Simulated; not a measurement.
# PbO2 monolayer (1T): phonon inputs changed, part 2 of 2

Aim: a phonon run on PbO2 monolayer (1T) at the usual settings, then tests of other inputs against it.

DFT PBE, scalar-relativistic, plane waves, PAW.

So far, highest frequency on the path or at a solved wavevector (cm⁻¹): step 3 (response at finite wavevector) 476.

**4. Test: three SCF iterations**

The change under test: three SCF iterations. The ground state may not be reached. Against the base run the input also has no typed dielectric and Born tensors and no q mesh.

input.yaml

```yaml
crystal:
  lattice:
    - [3.4140422025, 0.0, 0.0]
    - [-1.7070211013, 2.956647277, 0.0]
    - [0.0, 0.0, 28.308]
  atoms:
    - { symbol: Pb, position: [0.0, 0.0, 0.3532570298] }
    - { symbol: O, position: [0.3333333333, 0.6666666667, 0.3907564203] }
    - { symbol: O, position: [0.6666666667, 0.3333333333, 0.3157576393] }
  periodic: [true, true, false]
kpoints:
  mp_grid: { grid: [12, 12, 1] }
hamiltonian:
  xc: pbe
scf:
  occupations: { method: fixed }
  max_iter: 3
output:
  eigenvalues: true
phonons:
  method: dfpt
```

Started as:

```
> dft run input.yaml --threads 4 --pin off --max-ram 14336MiB --backend cpu --events-out ev --progress --plain --runs-dir out
```

Numbers of over 12 decimals in the logs are rounded to 6 here.

The program printed:

```text
Warning: crystal.symmetry: narrowed to the stabiliser of the run's FFT grids — unitary ops 12 → 6. A phonons.method: dfpt run fills in the rows of the dynamical matrix that it does not solve by its symmetry operations, which is exact only for operations that map its FFT grids onto themselves: filled in by any other, the frequencies could depend on the order in which like atoms are typed, or, by more than the grids' own error, on where the crystal sits among the grids' points. Excluded: 6 operations. The run can therefore solve more perturbations, solve them on more k-points, or both, and cost more. [rest of the remark cut]
Engine: dft, x86_64-unknown-linux-gnu
Pseudopotentials: kind: paw
Pseudopotential: Pb, paw, valence charge 14, recommended cutoff 420 eV (normal), Pb.paw
Pseudopotential: O, paw, valence charge 6, recommended cutoff 420 eV (normal), O.paw
Functional definition: PBE
  parameter kappa = 0.804
  parameter beta = 0.066725
  exchange = pbe_x(kappa = kappa, mu = beta*pi^2/3)
  correlation = pbe_c(beta = beta)
Crystal: 3 atoms, lattice volume = 285.744 Å³
Basis set: ecut = 420 eV, 5579 PW (Γ), exchange–correlation on 48×48×384 points (8 copies of the dense FFT grid, shifted against one another)
Bands: 17, of which v1, the nominal top of the filled ones, is band 13 counted from 1 (12 counted from 0)
Symmetry: 12 space group operations
k-points: 43 of 144 (irreducible under 2 space group operations, time reversal used)
Non-local potential: Pb, projectors of the file, l = 0: 2, l = 1: 2, l = 2: 2, l = 3: 2
Non-local potential: O, projectors of the file, l = 0: 2, l = 1: 2, l = 2: 1
PAW form: soft (Blöchl's): semilocal exchange-correlation on the pseudo side does not see the compensation charge
PAW one-centre angular grid: Pb, 590 points (default); XC on 64 Gauss nodes
PAW one-centre angular grid: O, 110 points (default); XC on 64 Gauss nodes
Initial density: superposition of atomic densities (neutral atoms: chi_scale 0, normalization atom), corrected by the library's trained network
Initial wavefunctions: pseudopotential atomic-orbital guess
Functional: x = pbe(κ = 0.804, μ = 0.219515), c = pbe(β = 0.066725)
SCF iter   1: F=—  HF=-13038.435444 eV  |F-HF|=—  |Δ(HF+E_count)|=         —  Δρ=1.26e-3  dr2=3.64e-3  ethr=1.77e-3  ⟨swp⟩=21.1  Hψ=14462  notcnv=0
preconditioner: auto → none  [insulator: Δε(μ)=1.274 eV  Ē_g=16.238 eV  n_scr=16 (ndim 8)  ℏωp=11.2 eV  f_vac=0.818  ε∞_Penn≈1.5]
SCF iter   2: F=—  HF=-13038.436116 eV  |F-HF|=—  |Δ(HF+E_count)|=   6.72e-4  Δρ=7.68e-4  dr2=9.25e-4  ethr=1.40e-5  ⟨swp⟩=10.9  Hψ=5976  notcnv=0
SCF iter   3: F=—  HF=-13038.436230 eV  |F-HF|=—  |Δ(HF+E_count)|=   1.14e-4  Δρ=3.28e-4  dr2=1.80e-4  ethr=3.56e-6  ⟨swp⟩=8.4  Hψ=5148  notcnv=0
Error: did not converge after 3 iterations: dr2 = 1.80e-4 (threshold 1.00e-10), under the density mixer `msr1`, which `scf.mixing.algorithm: auto` chose by the deck's other keys (type `scf.mixing.algorithm: msr1` to keep it); at k-index 0, counted from 0 in this SCF's own list of k-points, the highest band that the last eigensolve's fill by count filled, -8.434089 eV, and the lowest that it left empty, -6.812996 eV,  [...]
```

It took 2.2 s on 4 threads of Intel Xeon Platinum 8375C at 2.90GHz (Ice Lake), shared host; peak memory 0.64 GiB.

The run stopped without converging, so none of its numbers is a property of the system.

The program's message: “did not converge after 3 iterations: dr2 = 1.80e-4 (threshold 1.00e-10), under the density mixer `msr1`, which `scf.mixing.algorithm: auto` chose by the deck's other keys (type `scf.mixing.algorithm: …”

The fault put into the input: too few SCF iterations.

**5. Test: Gaussian smearing 0.3 eV**

The change under test: Gaussian smearing 0.3 eV. Smearing changes how the states near the Fermi level or the gap screen a displacement. Against the base run the input also has a 2×2×1 q mesh and no typed dielectric and Born tensors.

input.yaml, the sections that differ from step 4:

```yaml
scf:
  occupations: { method: gaussian, width: 0.3 }
phonons:
  method: dfpt
  qmesh: [2, 2, 1]
  temperatures: { t_max: 1000, t_step: 50 }
  qpath:
    path:
      - [0.0, 0.0, 0.0]
      - [0.5, 0.0, 0.0]
      - [0.33333333, 0.33333333, 0.0]
      - [0.0, 0.0, 0.0]
    npoints: 10
# crystal, kpoints, hamiltonian, output: as in step 4
```

The program printed:

```text
[...]
Crystal: 3 atoms, lattice volume = 285.744 Å³
Basis set: ecut = 420 eV, 5579 PW (Γ), exchange–correlation on 48×48×384 points (8 copies of the dense FFT grid, shifted against one another)
Bands: 17, of which v1, the nominal top of the filled ones, is band 13 counted from 1 (12 counted from 0)
Symmetry: 12 space group operations
k-points: 19 of 144 (irreducible under 6 space group operations, time reversal used)
[...]
SCF iter   1: F=—  HF=-13038.435001 eV  |F-HF|=—  |Δ(HF+E_count)|=         —  Δρ=1.30e-3  dr2=3.97e-3  ethr=1.77e-3  ⟨swp⟩=11.2  Hψ=2791  notcnv=0
[...]
SCF iter   9: F=-13038.436437 eV  HF=-13038.436437 eV  |F-HF|=1.82e-11  |Δ(HF+E_count)|=  9.82e-11  Δρ=1.15e-8  dr2=2.15e-13  ethr=1.00e-12  ⟨swp⟩=19.5  Hψ=3071  notcnv=0
SCF 1 converged in 9 iterations: F = -13038.436437 eV  dr2 = 2.15e-13
[...]
WARN: eigensolver did not converge in 2 slots of this pass, the one above among them; of largest residual over every band (k=9): 1 band(s) unlocked (lowest unlocked band 16, counted from 0; max residual 7.79e-6 eV among the unlocked bands, 7.79e-6 eV over every band); of lowest unlocked band (k=9): band 16
[...]
SCF converged after 9 iterations
Free energy (F): -13038.436437 eV
[...]
Internal energy: -13038.436263 eV  (E = F + TS)
E sigma→0 (E₀):  -13038.436350 eV
Entropy (-TS):   -0.000174 eV (-0.058 meV/atom)
Fermi energy:    -7.320059 eV
[...]
--- Band table (eV; the first three rows and the last of 19) ---
  k-point 0: bands = [... 9 lower, -9.2391, -8.6139, -8.4291, -8.4291, -6.8044, -2.9154, -0.3100, -0.1797]
  k-point 1: bands = [... 9 lower, -9.3399, -8.7322, -8.4193, -8.4133, -6.5608, -2.6834, -0.2385, -0.0568]
  k-point 2: bands = [... 9 lower, -9.6048, -8.9270, -8.3839, -8.3748, -6.0087, -2.1378, -0.1017, 0.3114]
  k-point 18: bands = [... 9 lower, -10.9928, -10.2838, -8.1705, -8.1705, -4.3203, 0.7587, 1.0960, 1.0960]
[...]
ASR residual: 2.501e-5 → 0.000e0 eV/Å²; symmetrization residual: 6.288e-6 eV/Å²
[...]
ASR residual per site (eV/Å²): 2.50e-5 1.52e-5 1.65e-5
  Γ frequencies (cm⁻¹): 0.00 0.00 0.00 305.27 305.27 340.41 340.41 405.23 413.71
--- Phonons (arbitrary-q DFPT): 2 irreducible q on the 2×2×1 mesh ---
[...]
interpolated dispersion: 31 rows × 9 modes
[...]
```

Run time: 61 s. Hardware: 4 threads; peak memory 1.2 GiB; 3.9 min of CPU time.

This step gave:

```
sum-rule residual before enforcement                       : 2.50e-5 eV/Å²
highest frequency on the path or at a solved wavevector    : 474.8 cm⁻¹
mean frequency                                             : 279.1 cm⁻¹
lowest mode on the q mesh (acoustic modes at Γ apart)      : 54.54 cm⁻¹
zero-point energy per atom                                 : 51.88 meV
heat capacity at 300 K                                     : 20.92 J/(mol atoms K)
vibrational entropy at 300 K                               : 26.49 J/(mol atoms K)
edges of the widest gap between branches, on path and mesh : 177.8, 260.7 cm⁻¹
```

Frequencies (cm⁻¹) solved at each irreducible wavevector; negative means imaginary. Frequencies by wavevector, by row:

| q in reciprocal lattice units | star | mode 1 | mode 2 | mode 3 | mode 4 | mode 5 | mode 6 | mode 7 | mode 8 | mode 9 |
| --- | --- | --- | --- | --- | --- | --- | --- | --- | --- | --- |
| 0 0 0 | 1 | 0 | 0 | 0 | 305.3 | 305.3 | 340.4 | 340.4 | 405.2 | 413.7 |
| 0 -0.5 0 | 3 | 54.5 | 101.4 | 177.8 | 260.7 | 343.8 | 350.1 | 404.5 | 433 | 474.8 |

Without the LO-TO term. Patterns of degenerate modes are one choice out of their space. The modes at Γ (shares of kinetic energy by element, %):

| mode | frequency (cm⁻¹) | symmetry | Pb % | O % |
| --- | --- | --- | --- | --- |
| 1 | 0.0 | acoustic | 87 | 13 |
| 2 | 0.0 | acoustic | 87 | 13 |
| 3 | 0.0 | acoustic | 87 | 13 |
| 4 | 305.3 | Eu | 13 | 87 |
| 5 | 305.3 | Eu | 13 | 87 |
| 6 | 340.4 | Eg | 0 | 100 |
| 7 | 340.4 | Eg | 0 | 100 |
| 8 | 405.2 | A1g | 0 | 100 |
| 9 | 413.7 | A2u | 13 | 87 |

With Gaussian smearing 0.3 eV the modes at Γ move by less than 0.1 cm⁻¹.

**6. Test: shifted k mesh**

The change under test: shifted k mesh. A shifted mesh samples other points and can lower the symmetry. Against the base run the input also has a 2×2×1 q mesh and its own field response in place of the typed tensors.

input.yaml: that of step 5 with these lines changed.

```diff
@@ -11,3 +11,3 @@
 kpoints:
-  mp_grid: { grid: [12, 12, 1] }
+  mp_grid: { grid: [12, 12, 1], shift: [0.5, 0.5, 0.5] }
 hamiltonian:
@@ -15,3 +15,3 @@
 scf:
-  occupations: { method: gaussian, width: 0.3 }
+  occupations: { method: fixed }
 output:
@@ -20,2 +20,3 @@
   method: dfpt
+  dielectric: true
   qmesh: [2, 2, 1]
@@ -29 +30,2 @@
     npoints: 10
+  isolated: true
```

The program printed:

```text
[...]
Crystal: 3 atoms, lattice volume = 285.744 Å³
Basis set: ecut = 420 eV, 5579 PW (Γ), exchange–correlation on 48×48×384 points (8 copies of the dense FFT grid, shifted against one another)
Bands: 17, of which v1, the nominal top of the filled ones, is band 13 counted from 1 (12 counted from 0)
Symmetry: 4 space group operations
k-points: 72 of 144 (irreducible under 1 space group operation, time reversal used)
[...]
SCF iter   1: F=—  HF=-13038.435056 eV  |F-HF|=—  |Δ(HF+E_count)|=         —  Δρ=1.29e-3  dr2=3.91e-3  ethr=1.77e-3  ⟨swp⟩=7.5  Hψ=8094  notcnv=0  defer=144
[...]
SCF iter   8: F=-13038.436426 eV  HF=-13038.436426 eV  |F-HF|=2.11e-10  |Δ(HF+E_count)|=  9.48e-10  Δρ=9.83e-8  dr2=1.80e-11  ethr=1.00e-12  ⟨swp⟩=28.1  Hψ=16586  notcnv=0
SCF 1 converged in 8 iterations: F = -13038.436426 eV  dr2 = 1.80e-11
[...]
Bands: 14, of which v1, the nominal top of the filled ones, is band 13 counted from 1 (12 counted from 0)
k-points: 42 of 144 (irreducible under 2 space group operations, time reversal used)
[...]
Eigensolver: Dense (42 Hₖ)
SCF iter   1: F=—  HF=-13038.435269 eV  |F-HF|=—  |Δ(HF+E_count)|=         —  Δρ=1.71e-4  dr2=1.50e-5  ethr=1.00e-1
[...]
SCF iter   4: F=-13038.435276 eV  HF=-13038.435275 eV  |F-HF|=1.28e-8  |Δ(HF+E_count)|=   1.13e-7  Δρ=4.69e-6  dr2=1.79e-8  ethr=7.48e-9
SCF 1 converged in 4 iterations: F = -13038.435276 eV  dr2 = 1.79e-8
[...]
SCF converged after 8 iterations
Free energy (F): -13038.436426 eV
[...]
Internal energy: -13038.436426 eV  (E = F + TS)
E sigma→0 (E₀):  -13038.436426 eV
Fermi energy:    -8.086907 eV
[...]
--- Band table (eV; the first three rows and the last of 72) ---
  k-point 0: bands = [... 9 lower, -9.3305, -8.7019, -8.4234, -8.4179, -6.6179, -2.7385, -0.2555, -0.0878]
  k-point 1: bands = [... 9 lower, -9.5666, -8.8604, -8.4091, -8.3914, -6.1262, -2.2490, -0.1251, 0.2193]
  k-point 2: bands = [... 9 lower, -9.8800, -9.0221, -8.3636, -8.3199, -5.5487, -1.6914, -0.0664, 0.7659]
  k-point 71: bands = [... 9 lower, -10.5709, -9.1919, -8.2608, -8.1253, -4.8399, -1.3314, 1.0056, 2.5631]
[...]
ASR residual: 1.424e-4 → 0.000e0 eV/Å²; symmetrization residual: 1.988e-5 eV/Å²
[...]
The mean over the crystal's operations that its state keeps, some of which do not keep the k mesh, moved the zone centre's force constants by up to 4.028e-5 eV/Å²
  ASR residual per site (eV/Å²): 1.42e-4 4.32e-5 3.87e-5
  Γ frequencies (cm⁻¹): 0.00 0.00 0.00 305.27 305.27 340.45 340.45 405.26 413.73
  ε∞ (high-frequency dielectric tensor):
        1.932281     0.000000     0.000000
        0.000000     1.932281     0.000000
        0.000000     0.000000     1.112235
[...]
2.100130     0.000000     0.000000
        0.000000     2.100130     0.000000
        0.000000     0.000000     0.252829
[...]
Born effective charges Z* (e; rows j = field, columns β = displacement):
    site 0:
         4.89082    0.00000    0.00000
         0.00000    4.89082    0.00000
         0.00000    0.00000    0.57175
    site 1:
        -2.44541   -0.00000   -0.00000
        -0.00000   -2.44541   -0.00000
        -0.00000   -0.00000   -0.28587
    site 2:
        -2.44541   -0.00000   -0.00000
        -0.00000   -2.44541   -0.00000
        -0.00000   -0.00000   -0.28587
  Z* charge neutrality: 2.364e-3 e pre-enforcement
  The run's tensors are means over 12 operations of the crystal, some of which do not keep the k mesh of the solve. As solved, Z* differ by up to 2.849e-4 e, and ε∞ is:
        1.932277     0.000007     0.000019
        0.000007     1.932285    -0.000011
        0.000019    -0.000011     1.112235
  solved inside a basis spanned on kpoints, on 12×12×1 k-points, its susceptibility summed on 16×16×2: ε∞ is read to err by 3.8e-3, Z* by 1.7e-2 e (field_mesh: kpoints solves on kpoints); Z* is corrected for what the basis lacks
  optical modes at Γ without the LO–TO term, one row a degenerate level:
      ω (cm⁻¹)  modes    IR ((D/Å)²/amu)
        305.27      2            39.8200
        340.45      2             0.0000
        405.26      1             0.0000
        413.73      1             0.2721
--- Phonons (arbitrary-q DFPT): 3 irreducible q on the 2×2×1 mesh ---
[...]
interpolated dispersion: 31 rows × 9 modes
[...]
```

The job ended after 3 min (4 threads; peak memory 1.8 GiB).

Numbers from this step:

| Item | Value |
| --- | --- |
| gap on the k-mesh | 1.347 eV |
| sum-rule residual before enforcement | 1.42e-4 eV/Å² |
| miss of the charge sum rule | 0.002364 e |
| estimated error of the dielectric tensor | 0.003773 |
| estimated error of the Born charges | 0.01719 e |
| lowest mode on the q mesh (acoustic modes at Γ apart) | 54.55 cm⁻¹ |
| zero-point energy per atom | 52.64 meV |
| heat capacity at 300 K | 20.82 J/(mol atoms K) |
| vibrational entropy at 300 K | 25.94 J/(mol atoms K) |
| edges of the widest gap between branches, on path and mesh | 177.8, 260.6 cm⁻¹ |

Frequencies (cm⁻¹) solved at each irreducible wavevector; negative means imaginary. Frequencies by wavevector, by row:

| q in reciprocal lattice units | star | mode 1 | mode 2 | mode 3 | mode 4 | mode 5 | mode 6 | mode 7 | mode 8 | mode 9 |
| --- | --- | --- | --- | --- | --- | --- | --- | --- | --- | --- |
| 0 0 0 | 1 | 0 | 0 | 0 | 305.3 | 305.3 | 340.4 | 340.4 | 405.3 | 413.7 |
| 0 -0.5 0 | 2 | 54.5 | 101.4 | 177.8 | 260.6 | 343.8 | 350.1 | 404.6 | 433.1 | 474.8 |
| -0.5 -0.5 0 | 1 | 54.5 | 101.4 | 177.8 | 260.6 | 343.8 | 350.1 | 404.6 | 433.1 | 474.8 |

Without the LO-TO term. Patterns of degenerate modes are one choice out of their space. The modes at Γ (shares of kinetic energy by element, %):

| mode | frequency (cm⁻¹) | symmetry | Pb % | O % |
| --- | --- | --- | --- | --- |
| 1 | 0.0 | acoustic | 87 | 13 |
| 2 | 0.0 | acoustic | 87 | 13 |
| 3 | 0.0 | acoustic | 87 | 13 |
| 4 | 305.3 | Eu | 13 | 87 |
| 5 | 305.3 | Eu | 13 | 87 |
| 6 | 340.4 | Eg | 0 | 100 |
| 7 | 340.4 | Eg | 0 | 100 |
| 8 | 405.3 | A1g | 0 | 100 |
| 9 | 413.7 | A2u | 13 | 87 |

With shifted k mesh the modes at Γ move by less than 0.1 cm⁻¹.

**7. What came out**

```json
{
  "highest optical mode at the zone centre (no LO-TO term), base": "414 cm⁻¹",
  "lowest optical zone-centre mode, base": "305 cm⁻¹",
  "highest optical mode at the zone centre (no LO-TO term), Gaussian smearing 0.3 eV": "414 cm⁻¹",
  "lowest optical zone-centre mode, Gaussian smearing 0.3 eV": "305 cm⁻¹",
  "highest optical mode at the zone centre (no LO-TO term), shifted k mesh": "414 cm⁻¹",
  "lowest optical zone-centre mode, shifted k mesh": "305 cm⁻¹"
}
```

With three SCF iterations the run did not converge: too few SCF iterations. With Gaussian smearing 0.3 eV the modes at Γ move by less than 0.1 cm⁻¹. With shifted k mesh the modes at Γ move by less than 0.1 cm⁻¹. In a sheet or slab the interpolated bending branch near Γ is rough, since the rotational sum rule isn't imposed. Dielectric tensors refer to the cell with its vacuum. Spin-orbit coupling is left out, which can matter for the heavy elements here. The starting cell was built on a prototype and not taken from a measurement. These are harmonic frequencies at zero temperature: anharmonic shifts, linewidths and thermal expansion are left out.

[Logs are printed without paths, hosts, clocks, repeated set-up lines and the standing remarks that a program may print on its own settings, such as how far it seeks lower states.]

[Hosts, paths, dates, database ids (printed as entryN), source tags and the programs' standing remarks are cut or masked in the printed files.]
